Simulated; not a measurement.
## GaAs monolayer: modes against uniaxial strain along the armchair direction, normal to a, with the width clamped

Wanted: the shifts of the zone-centre modes of GaAs monolayer with strain.

Main program and level: unnamed code; DFT PBEsol, scalar-relativistic, plane waves, PAW; PAW set soft_1.

This is a report of a sequence of runs, with most program output left out.

### Step 1. Set-up

The cell holds 2 atoms: 1 Ga and 1 As. Cell: a = 4.050 Å, b = 4.050 Å, c = 24.900 Å, α = 90.0°, β = 90.0°, γ = 120.0°. Vacuum lies along c. The height across the vacuum is the one that the program set for its solve, not the one typed.

### Step 2. Bringing the structure to rest

The cell and atoms are relaxed, since residual forces and stress would shift the frequencies. The program lengthens the typed cell of 20.0 Å along the normal to 24.9 Å, as its cut-off of the electrostatics needs, and moves no atom.

Input file input.yaml:

```yaml
crystal:
  lattice:
    - [4.05, 0.0, 0.0]
    - [-2.025, 3.5074, 0.0]
    - [0.0, 0.0, 20.0]
  atoms:
    - { symbol: Ga, position: [0.333333, 0.666667, 0.51375] }
    - { symbol: As, position: [0.666667, 0.333333, 0.48625] }
  periodic: [true, true, false]
kpoints:
  mp_grid: { grid: [9, 9, 1] }
hamiltonian:
  xc: pbesol
  pseudopotentials: { kind: paw, paw: { folder: soft_1 }, xc_functional: pbe }
scf:
  occupations: { method: gaussian, width: 0.02 }
output:
  forces: true
  stress: true
  eigenvalues: true
  write_density: true
  write_potential: true
  elf: true
  volumetric_format: npy
relax:
  adjacent_minimum: "off"
  f_tol: 0.005
  max_steps: 80
  cell: { stress_2d_tol: 0.02 }
```

The run is started by

```bash
> dft run input.yaml --threads 4 --pin off --max-ram 16384MiB --backend cpu --events-out ev --progress --plain --runs-dir out
```

Elapsed: 13 s, on 4 threads of Arm Neoverse V1, shared host; peak memory 0.64 GiB.

Step by step:

| step | energy less that of the first step (eV) | largest force component (eV/Å) | volume (Å³) |
| --- | --- | --- | --- |
| 1 | 0.0000 | 0.0548 | 353.70 |
| 2 | -0.0113 | 0.0490 | 347.62 |
| 3 | -0.0141 | 0.0115 | 343.14 |
| 4 | -0.0141 | 0.0001 | 343.47 |
| 5* | -0.0139 | 0.0001 | 343.47 |

Relaxation steps marked * repeat the geometry before them on a plane-wave basis chosen anew for their cell, so energy and pressure can jump there.

The run keeps the 6 symmetry operations that it works with, so distortions that break them were not tested.

| cell as run | before | after | change |
| --- | --- | --- | --- |
| a (Å) | 4.050 | 3.991 | -1.5 % |
| b (Å) | 4.050 | 3.991 | -1.5 % |

Final coordinates:

```
Ga As
1.0
     3.99098    0.00000    0.00000
    -1.99549    3.45629    0.00000
     0.00000    0.00000   24.90000
Ga As
1 1
Cartesian
  0.0000 2.3042 10.2796
  1.9955 1.1521 9.7204
```

This step gave:

* gap on the k-mesh: 1.274 eV
* area per atom: 6.897 Å²

Electrostatic potential energy in the ac plane at fractional y = 0.333, with atoms of As within 0.2 Å of it. With pseudopotentials it is smooth inside the atoms' cores, unlike the true potential.

Values in eV, 24 rows by 14 columns, each cell a mean:
```
 0.4  0.4  0.4  0.4  0.4  0.4  0.4  0.4  0.4  0.4  0.4  0.4  0.4  0.4
 0.3  0.3  0.3  0.3  0.3  0.3  0.3  0.3  0.3  0.3  0.3  0.3  0.3  0.3
-0.1 -0.1 -0.1 -0.1 -0.1 -0.1 -0.1 -0.1 -0.1 -0.1 -0.1 -0.1 -0.1 -0.1
-0.4 -0.4 -0.4 -0.4 -0.4 -0.4 -0.4 -0.4 -0.4 -0.4 -0.4 -0.4 -0.4 -0.4
-0.4 -0.4 -0.4 -0.4 -0.4 -0.4 -0.4 -0.4 -0.4 -0.4 -0.4 -0.4 -0.4 -0.4
-0.4 -0.4 -0.4 -0.4 -0.4 -0.4 -0.4 -0.4 -0.4 -0.4 -0.4 -0.4 -0.4 -0.4
-0.4 -0.4 -0.4 -0.4 -0.4 -0.4 -0.4 -0.4 -0.4 -0.4 -0.4 -0.4 -0.4 -0.4
-0.4 -0.4 -0.4 -0.4 -0.4 -0.4 -0.4 -0.4 -0.4 -0.4 -0.4 -0.4 -0.4 -0.4
-0.4 -0.4 -0.4 -0.4 -0.4 -0.4 -0.4 -0.4 -0.4 -0.4 -0.4 -0.4 -0.4 -0.4
-0.4 -0.4 -0.4 -0.4 -0.4 -0.4 -0.4 -0.4 -0.4 -0.4 -0.4 -0.4 -0.4 -0.4
-0.4 -0.4 -0.4 -0.4 -0.4 -0.4 -0.4 -0.3 -0.3 -0.3 -0.3 -0.3 -0.4 -0.4
-0.4 -0.4 -0.5 -0.5 -0.4 -0.4 -0.3 -0.3 -0.2 -0.2 -0.2 -0.3 -0.3 -0.4
-0.9 -1.1 -1.2 -1.2 -1.0 -0.7 -0.5 -0.3 -0.3 -0.3 -0.3 -0.3 -0.4 -0.6
-3.5 -4.4 -5.1 -4.8 -3.9 -3.3 -4.0 -5.3 -6.0 -6.3 -6.2 -5.6 -4.5 -3.4
-5.0 -4.8 -5.2 -5.0 -4.9 -6.8 -8.7 -8.2 -3.8 -0.4 -1.6 -7.6 -8.8 -8.0
-1.3 -1.0 -0.9 -1.0 -1.2 -2.0 -3.6 -5.4 -6.2 -6.5 -6.3 -5.8 -4.4 -2.6
 0.2  0.2  0.2  0.2  0.2  0.2  0.2  0.1  0.1  0.1  0.1  0.1  0.2  0.2
 0.4  0.3  0.3  0.3  0.3  0.4  0.4  0.4  0.4  0.4  0.4  0.4  0.4  0.4
 0.4  0.4  0.4  0.4  0.4  0.4  0.4  0.4  0.4  0.4  0.4  0.4  0.4  0.4
 0.4  0.4  0.4  0.4  0.4  0.4  0.4  0.4  0.4  0.4  0.4  0.4  0.4  0.4
 0.4  0.4  0.4  0.4  0.4  0.4  0.4  0.4  0.4  0.4  0.4  0.4  0.4  0.4
 0.4  0.4  0.4  0.4  0.4  0.4  0.4  0.4  0.4  0.4  0.4  0.4  0.4  0.4
 0.4  0.4  0.4  0.4  0.4  0.4  0.4  0.4  0.4  0.4  0.4  0.4  0.4  0.4
 0.4  0.4  0.4  0.4  0.4  0.4  0.4  0.4  0.4  0.4  0.4  0.4  0.4  0.4
```
Columns run along a (4.0 Å; values clipped at the 3rd and 97th percentile), rows up along c (24.9 Å). Atoms in or near the plane, at fractional coordinates: As at (0.67, 0.39).

ELF in the ac plane at fractional y = 0.333, with atoms of As within 0.2 Å of it. It is the smooth field of the valence electrons, not physical close to the nuclei.

Values, 24 rows by 14 columns, each cell a mean:
```
0.00 0.00 0.00 0.00 0.00 0.00 0.00 0.00 0.00 0.00 0.00 0.00 0.00 0.00
0.00 0.00 0.00 0.00 0.00 0.00 0.00 0.00 0.00 0.00 0.00 0.00 0.00 0.00
0.00 0.00 0.00 0.00 0.00 0.00 0.00 0.00 0.00 0.00 0.00 0.00 0.00 0.00
0.00 0.00 0.00 0.00 0.00 0.00 0.00 0.00 0.00 0.00 0.00 0.00 0.00 0.00
0.00 0.00 0.00 0.00 0.00 0.00 0.00 0.00 0.00 0.00 0.00 0.00 0.00 0.00
0.00 0.00 0.00 0.00 0.00 0.00 0.00 0.00 0.00 0.00 0.00 0.00 0.00 0.00
0.00 0.00 0.00 0.00 0.00 0.00 0.00 0.00 0.00 0.00 0.00 0.00 0.00 0.00
0.00 0.00 0.00 0.00 0.00 0.00 0.00 0.00 0.00 0.00 0.00 0.00 0.00 0.00
0.00 0.00 0.00 0.00 0.00 0.00 0.00 0.00 0.00 0.00 0.00 0.00 0.00 0.00
0.00 0.00 0.00 0.00 0.00 0.00 0.00 0.00 0.00 0.00 0.00 0.00 0.00 0.00
0.00 0.00 0.00 0.00 0.00 0.00 0.00 0.00 0.00 0.00 0.00 0.00 0.00 0.00
0.02 0.02 0.02 0.02 0.02 0.03 0.04 0.05 0.07 0.07 0.07 0.06 0.04 0.03
0.20 0.18 0.16 0.17 0.19 0.23 0.27 0.32 0.34 0.36 0.35 0.33 0.29 0.25
0.46 0.36 0.32 0.34 0.42 0.55 0.61 0.61 0.59 0.56 0.57 0.60 0.62 0.58
0.53 0.35 0.26 0.30 0.46 0.64 0.67 0.52 0.27 0.15 0.20 0.43 0.64 0.67
0.37 0.17 0.09 0.12 0.29 0.55 0.70 0.76 0.76 0.75 0.76 0.77 0.73 0.63
0.08 0.03 0.01 0.02 0.06 0.18 0.33 0.48 0.55 0.59 0.57 0.51 0.39 0.24
0.00 0.00 0.00 0.00 0.00 0.01 0.03 0.06 0.08 0.10 0.09 0.07 0.04 0.02
0.00 0.00 0.00 0.00 0.00 0.00 0.00 0.00 0.00 0.00 0.00 0.00 0.00 0.00
0.00 0.00 0.00 0.00 0.00 0.00 0.00 0.00 0.00 0.00 0.00 0.00 0.00 0.00
0.00 0.00 0.00 0.00 0.00 0.00 0.00 0.00 0.00 0.00 0.00 0.00 0.00 0.00
0.00 0.00 0.00 0.00 0.00 0.00 0.00 0.00 0.00 0.00 0.00 0.00 0.00 0.00
0.00 0.00 0.00 0.00 0.00 0.00 0.00 0.00 0.00 0.00 0.00 0.00 0.00 0.00
0.00 0.00 0.00 0.00 0.00 0.00 0.00 0.00 0.00 0.00 0.00 0.00 0.00 0.00
```
Columns run along a (4.0 Å), rows up along c (24.9 Å). Atoms in or near the plane, at fractional coordinates: As at (0.67, 0.39).

Valence density in the ac plane at fractional y = 0.333, with atoms of As within 0.2 Å of it. It is the smooth field of the valence electrons, not physical close to the nuclei.

Ten steps, logarithmic in the rise over the least value, from '_' (0 e/Å³) to '@' (22 e/Å³), each cell a mean:
```
____________________________
____________________________
____________________________
____________________________
____________________________
____________________________
____________________________
____________________________
____________________________
____________________________
____________________________
____________________________
____________________________
................::::::::....
..........::::++%%@@@@**--::
____________..::::----::....
____________________________
____________________________
____________________________
____________________________
____________________________
____________________________
____________________________
____________________________
```
Columns run along a (4.0 Å), rows up along c (24.9 Å). Atoms in or near the plane, at fractional coordinates: As at (0.67, 0.39).

### Step 3. Tight relaxation

Phonons need small forces and stress, so the relaxation is finished with tight tolerances on 9×9×1 k points.

input.yaml, the sections that differ from step 2:

```yaml
crystal:
  lattice:
    - [3.9909773908, 0.0, 0.0]
    - [-1.9954886954, 3.4562878063, 0.0]
    - [0.0, 0.0, 24.9]
  atoms:
    - { symbol: Ga, position: [0.3333333333, 0.6666666667, 0.4128351893] }
    - { symbol: As, position: [0.6666666667, 0.3333333333, 0.3903776621] }
  periodic: [true, true, false]
scf:
  occupations: { method: fixed }
relax:
  adjacent_minimum: "off"
  f_tol: 0.001
  max_steps: 60
  cell: { stress_2d_tol: 0.002 }
# kpoints, hamiltonian, output: as in step 2
```

Elapsed: 8.8 s, on 4 threads; peak memory 0.6 GiB; 32 s of CPU time.

Little changed from the start: no atom moved by 0.005 Å and no cell edge by 0.1 %.

Valence density in the ac plane at fractional y = 0.333, with atoms of As within 0.2 Å of it. It is the smooth field of the valence electrons, not physical close to the nuclei.

Ten steps, logarithmic in the rise over the least value, from '0' (0 e/Å³) to '9' (22 e/Å³), each cell a mean:
```
00000000000000
00000000000000
00000000000000
00000000000000
00000000000000
00000000000000
00000000000000
00000000000000
00000000000000
00000000000000
00000000000000
00000000000000
00000000000000
11111111222211
11111225899632
00000012233211
00000000000000
00000000000000
00000000000000
00000000000000
00000000000000
00000000000000
00000000000000
00000000000000
```
Columns run along a (4.0 Å), rows up along c (24.9 Å). Atoms in or near the plane, at fractional coordinates: As at (0.67, 0.39).

Electrostatic potential energy in the ac plane at fractional y = 0.333, with atoms of As within 0.2 Å of it. With pseudopotentials it is smooth inside the atoms' cores, unlike the true potential.

Ten even steps from '_' (-8.8 eV) to '@' (0.4 eV), each cell a mean:
```
@@@@@@@@@@@@@@@@@@@@@@@@@@@@
@@@@@@@@@@@@@@@@@@@@@@@@@@@@
@@@@@@@@@@@@@@@@@@@@@@@@@@@@
@@@@@@@@@@@@@@@@@@@@@@@@@@@@
@@@@@@@@@@@@@@@@@@@@@@@@@@@@
@@@@@@@@@@@@@@@@@@@@@@@@@@@@
@@@@@@@@@@@@@@@@@@@@@@@@@@@@
@@@@@@@@@@@@@@@@@@@@@@@@@@@@
@@@@@@@@@@@@@@@@@@@@@@@@@@@@
@@@@@@@@@@@@@@@@@@@@@@@@@@@@
@@@@@@@@@@@@@@@@@@@@@@@@@@@@
@@@@@@@@@@@@@@@@@@@@@@@@@@@@
%%%%%%%%%%%%@@@@@@@@@@@@@@%%
++======++++++----::::--==++
====--====::____++@@##..____
%%%%%%%%%%##++--::::::--==**
@@@@@@@@@@@@@@@@@@@@@@@@@@@@
@@@@@@@@@@@@@@@@@@@@@@@@@@@@
@@@@@@@@@@@@@@@@@@@@@@@@@@@@
@@@@@@@@@@@@@@@@@@@@@@@@@@@@
@@@@@@@@@@@@@@@@@@@@@@@@@@@@
@@@@@@@@@@@@@@@@@@@@@@@@@@@@
@@@@@@@@@@@@@@@@@@@@@@@@@@@@
@@@@@@@@@@@@@@@@@@@@@@@@@@@@
```
Columns run along a (4.0 Å; values clipped at the 3rd and 97th percentile), rows up along c (24.9 Å). Atoms in or near the plane, at fractional coordinates: As at (0.67, 0.39).

ELF in the ac plane at fractional y = 0.333, with atoms of As within 0.2 Å of it. It is the smooth field of the valence electrons, not physical close to the nuclei.

Values, 24 rows by 14 columns, each cell a mean:
```
0.00 0.00 0.00 0.00 0.00 0.00 0.00 0.00 0.00 0.00 0.00 0.00 0.00 0.00
0.00 0.00 0.00 0.00 0.00 0.00 0.00 0.00 0.00 0.00 0.00 0.00 0.00 0.00
0.00 0.00 0.00 0.00 0.00 0.00 0.00 0.00 0.00 0.00 0.00 0.00 0.00 0.00
0.00 0.00 0.00 0.00 0.00 0.00 0.00 0.00 0.00 0.00 0.00 0.00 0.00 0.00
0.00 0.00 0.00 0.00 0.00 0.00 0.00 0.00 0.00 0.00 0.00 0.00 0.00 0.00
0.00 0.00 0.00 0.00 0.00 0.00 0.00 0.00 0.00 0.00 0.00 0.00 0.00 0.00
0.00 0.00 0.00 0.00 0.00 0.00 0.00 0.00 0.00 0.00 0.00 0.00 0.00 0.00
0.00 0.00 0.00 0.00 0.00 0.00 0.00 0.00 0.00 0.00 0.00 0.00 0.00 0.00
0.00 0.00 0.00 0.00 0.00 0.00 0.00 0.00 0.00 0.00 0.00 0.00 0.00 0.00
0.00 0.00 0.00 0.00 0.00 0.00 0.00 0.00 0.00 0.00 0.00 0.00 0.00 0.00
0.00 0.00 0.00 0.00 0.00 0.00 0.00 0.00 0.00 0.00 0.00 0.00 0.00 0.00
0.02 0.02 0.02 0.02 0.02 0.03 0.04 0.05 0.07 0.07 0.07 0.06 0.04 0.03
0.20 0.18 0.16 0.17 0.19 0.23 0.27 0.32 0.34 0.36 0.35 0.33 0.29 0.25
0.46 0.36 0.32 0.34 0.42 0.55 0.61 0.61 0.59 0.56 0.57 0.60 0.62 0.58
0.53 0.35 0.26 0.30 0.46 0.64 0.67 0.52 0.27 0.15 0.20 0.43 0.64 0.67
0.37 0.17 0.09 0.12 0.29 0.55 0.70 0.76 0.76 0.75 0.76 0.77 0.73 0.63
0.08 0.03 0.01 0.02 0.06 0.18 0.33 0.48 0.55 0.59 0.57 0.51 0.39 0.24
0.00 0.00 0.00 0.00 0.00 0.01 0.03 0.06 0.08 0.10 0.09 0.07 0.04 0.02
0.00 0.00 0.00 0.00 0.00 0.00 0.00 0.00 0.00 0.00 0.00 0.00 0.00 0.00
0.00 0.00 0.00 0.00 0.00 0.00 0.00 0.00 0.00 0.00 0.00 0.00 0.00 0.00
0.00 0.00 0.00 0.00 0.00 0.00 0.00 0.00 0.00 0.00 0.00 0.00 0.00 0.00
0.00 0.00 0.00 0.00 0.00 0.00 0.00 0.00 0.00 0.00 0.00 0.00 0.00 0.00
0.00 0.00 0.00 0.00 0.00 0.00 0.00 0.00 0.00 0.00 0.00 0.00 0.00 0.00
0.00 0.00 0.00 0.00 0.00 0.00 0.00 0.00 0.00 0.00 0.00 0.00 0.00 0.00
```
Columns run along a (4.0 Å), rows up along c (24.9 Å). Atoms in or near the plane, at fractional coordinates: As at (0.67, 0.39).

The largest force component left is 0.079 meV/Å, within the tolerances set.

### Step 4. Zone-centre response at rest

Phonons follow from the second derivative of the energy, found here by linear response.

The modes at rest are the reference of the series.

input.yaml, the sections that differ from step 3:

```yaml
crystal:
  lattice:
    - [3.9909098697, 0.0, 0.0]
    - [-1.9954549348, 3.4562293313, 0.0]
    - [0.0, 0.0, 24.9]
  atoms:
    - { symbol: Ga, position: [0.3333333333, 0.6666666667, 0.4128359715] }
    - { symbol: As, position: [0.6666666667, 0.3333333333, 0.3903768799] }
  periodic: [true, true, false]
output:
  eigenvalues: true
phonons:
  method: dfpt
# kpoints, hamiltonian, scf: as in step 3
# relax: removed
```

It took 25 s on 4 threads; peak memory 1 GiB.

Numbers from this step:

- sum-rule residual before enforcement: 1.20e-4 eV/Å²
- point group: 3m
- highest optical mode at the zone centre (no LO-TO term): 293.6 cm⁻¹
- lowest optical zone-centre mode: 139.7 cm⁻¹

Without the LO-TO term. Patterns of degenerate modes are one choice out of their space. Modes at Γ, with each element's share of the kinetic energy:

| mode | frequency (cm⁻¹) | symmetry | Ga % | As % |
| --- | --- | --- | --- | --- |
| 1 | 0.0 | acoustic | 48 | 52 |
| 2 | 0.0 | acoustic | 48 | 52 |
| 3 | 0.0 | acoustic | 48 | 52 |
| 4 | 139.7 | A1 | 52 | 48 |
| 5 | 293.6 | E | 52 | 48 |
| 6 | 293.6 | E | 52 | 48 |

Displacements in mode 4 (139.7 cm⁻¹), the largest set to 1:
```
Ga1  0.00  0.00  1.00
As2  0.00  0.00 -0.93
```

Displacements in mode 6 (293.6 cm⁻¹), the largest set to 1:
```
Ga1  0.00  1.00  0.00
As2  0.00 -0.93  0.00
```

Before it was imposed, the acoustic sum rule was missed by 1.2e-4 eV/Å². Small misses are needed for a sound result but don't prove that mesh and cutoff are converged. The lowest optical mode is real, 140 cm⁻¹.

### Step 5. A member of the series: uniaxial strain of +5 % along the armchair direction, normal to a, with the width clamped

The cell takes a uniaxial strain of +5 % along the armchair direction, normal to a, with the width clamped. The cell is held, and the atoms relax in it.

input.yaml, the sections that differ from step 4:

```yaml
crystal:
  lattice:
    - [3.9909098697, 0.0, 0.0]
    - [-1.9954549348, 3.6290407979, 0.0]
    - [0.0, 0.0, 24.9]
  atoms:
    - { symbol: Ga, position: [0.3352051527, 0.6704103054, 0.412052572] }
    - { symbol: As, position: [0.6647948473, 0.3295896946, 0.3911602794] }
  periodic: [true, true, false]
scf:
  occupations: { method: gaussian, width: 0.02 }
output:
  forces: true
  stress: true
  eigenvalues: true
relax:
  adjacent_minimum: "off"
  f_tol: 0.001
  max_steps: 60
# kpoints, hamiltonian: as in step 4
# phonons: removed
```

Run time: 17 s. Hardware: 4 threads; peak memory 0.68 GiB.

Hardly anything moved in the relaxation; the energy changed by under 0.2 meV an atom.

Numbers from this step:

- gap on the k-mesh: 0.6389 eV
- area per atom: 7.242 Å²

The largest force component left is 0.13 meV/Å.

### Step 6. Modes of this member: uniaxial strain of +5 % along the armchair direction, normal to a, with the width clamped

The zone-centre modes follow for uniaxial strain of +5 % along the armchair direction, normal to a, with the width clamped.

input.yaml, the sections that differ from step 5:

```yaml
crystal:
  lattice:
    - [3.9909098697, 0.0, 0.0]
    - [-1.9954549348, 3.6290407979, 0.0]
    - [0.0, 0.0, 24.9]
  atoms:
    - { symbol: Ga, position: [0.3355575366, 0.6711150732, 0.41191027] }
    - { symbol: As, position: [0.6644424634, 0.3288849268, 0.3913025814] }
  periodic: [true, true, false]
scf:
  occupations: { method: fixed }
output:
  eigenvalues: true
phonons:
  method: dfpt
# kpoints, hamiltonian: as in step 5
# relax: removed
```

Elapsed: 32 s, on 4 threads; peak memory 1.1 GiB.

This step gave:

```
sum-rule residual before enforcement                    : 1.43e-4 eV/Å²
point group                                             : m
highest optical mode at the zone centre (no LO-TO term) : 274.3 cm⁻¹
lowest optical zone-centre mode                         : 131.0 cm⁻¹
```

(Continued in part 2 of 2.)

[Logs are printed without paths, hosts, clocks, repeated set-up lines and the standing remarks that a program may print on its own settings, such as how far it seeks lower states.]

[Hosts, paths, dates, database ids (printed as entryN), source tags and the programs' standing remarks are cut or masked in the printed files.]
